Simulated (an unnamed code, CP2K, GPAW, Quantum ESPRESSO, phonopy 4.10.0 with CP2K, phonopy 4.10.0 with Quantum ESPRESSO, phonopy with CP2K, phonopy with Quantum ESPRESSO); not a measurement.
# NaBe3 (Pm-3m): frozen phonons in the unit cell

Is this structure of NaBe3 (Pm-3m) stable at the zone centre, and do the programs agree?

Calculated with Quantum ESPRESSO 7.5; DFT PBEsol, scalar-relativistic, plane waves, PseudoDojo norm-conserving pseudopotentials (first level).

The structure was built from a prototype and need not be the compound's stable phase.

## 1. The structure

The structure is cubic, space group Pm-3m (No. 221). The conventional cell has a = 3.883 Å, b = 3.883 Å, c = 3.883 Å, α = 90.00°, β = 90.00°, γ = 90.00°. Nearest to Na lie 12 Be at 2.75 Å. Be has 4 Na at 2.75 Å and 8 Be at 2.75 Å nearest. Farther neighbours are not listed.

## 2. A first look

A cheap run with smearing and empty bands tells whether the crystal has a gap, which sets the smearing width and the k meshes later on.

This step: DFT PBEsol, scalar-relativistic, plane waves, PAW; PAW set soft_1 (unnamed code).

File input.yaml:

```yaml
crystal:
  lattice:
    - [3.88329475, 0.0, 0.0]
    - [0.0, 3.88329475, 0.0]
    - [0.0, 0.0, 3.88329475]
  atoms:
    - { symbol: Na, position: [0.0, 0.0, 0.0] }
    - { symbol: Be, position: [0.0, 0.5, 0.5] }
    - { symbol: Be, position: [0.5, 0.0, 0.5] }
    - { symbol: Be, position: [0.5, 0.5, 0.0] }
kpoints:
  mp_grid: { grid: [6, 6, 6] }
hamiltonian:
  xc: pbesol
  pseudopotentials: { kind: paw, paw: { folder: soft_1 }, xc_functional: pbe }
scf:
  occupations: { method: gaussian, width: 0.1 }
output:
  forces: true
  stress: true
  eigenvalues: true
```

Launch:

```
> dft run input.yaml --threads 4 --pin off --max-ram 9216MiB --backend cpu --events-out ev --progress --plain --runs-dir out
```

Then come: the level's own cell, Quantum ESPRESSO PBEsol; displaced cells, Quantum ESPRESSO PBEsol (own cell); from forces to phonons, Quantum ESPRESSO PBEsol (own cell); forces on displaced atoms, GPAW LDA dzp; displaced cells, CP2K GFN1-xTB; force constants by phonopy, CP2K GFN1-xTB; side by side: Quantum ESPRESSO PBEsol PseudoDojo 76 (own cell) and CP2K GFN1-xTB; all levels side by side. Settings of the main run: X PBEsol, P PseudoDojo norm-conserving, cutoff 76 Ry, smearing width 0.00735 Ry, 12×12×12 k-mesh, own relaxed cell on, 1×1×1 supercell, displacement 0.02 Å, n displaced cells 2.

What does the calculation give for the highest and lowest optical mode, Quantum ESPRESSO PBEsol PseudoDojo 76 (own cell)?

With Quantum ESPRESSO PBEsol the optical modes of NaBe3 at the zone centre run from 124i to 435 cm⁻¹, so the structure is a saddle point at this level. In the first level's cell, CP2K GFN1-xTB misses Quantum ESPRESSO PBEsol PseudoDojo 76 by 31 % of its highest frequency (root mean square). Imaginary modes count as negative numbers here; near zero a small change of the force constants moves a frequency far, so these shares overstate differences in soft modes and another measure could rank the levels otherwise.

```
highest and lowest optical mode, Quantum ESPRESSO PBEsol PseudoDojo 76 (own cell) : 435 and -124 cm⁻¹
highest and lowest optical mode, CP2K GFN1-xTB                                    : 287 and -251 cm⁻¹
highest optical zone-centre mode (no LO-TO term) (first level)                    : 434.7 cm⁻¹
```

No phonons were obtained from GPAW LDA dzp. Every level has imaginary modes at the zone centre, so this structure is a saddle point. Fitted and semiempirical models are trusted only near the systems that they were fitted to. These are harmonic frequencies at zero temperature: anharmonic shifts and linewidths and thermal expansion are left out. In a metal the frequencies hang on the k mesh and the smearing, most of all near Kohn anomalies. The runs are without spin polarisation, although the cell has an odd electron count or an open d or f shell, so a magnetic state was not tested. The unnamed code's run uses PAW files made for PBE under another functional. The structure is a hypothetical one, built on a prototype. The electrons are smeared by 0.0999611 eV in the forces, which acts like an electron temperature; in a metal or semimetal, modes can move by several per cent with it and with the k mesh.

Wall times in the study that this comes from, which may hold more runs than are used here (NaBe3, 4 atoms), on shared hosts:

| program | run | level | k-mesh | cutoff | basis | supercell | hardware | wall time |
| --- | --- | --- | --- | --- | --- | --- | --- | --- |
| unnamed code | SCF | PBEsol | 6×6×6 | 420 eV | – | – | 4 threads of Arm Neoverse V1 | 0.46 s |

[Host names and launcher messages were left out of these logs when they were recorded.]

[Logs are printed without paths, hosts, clocks, repeated set-up lines and the standing remarks that a program may print on its own settings, such as how far it seeks lower states.]

[Hosts, paths, dates, database ids (printed as entryN), source tags and the programs' standing remarks are cut or masked in the printed files.]
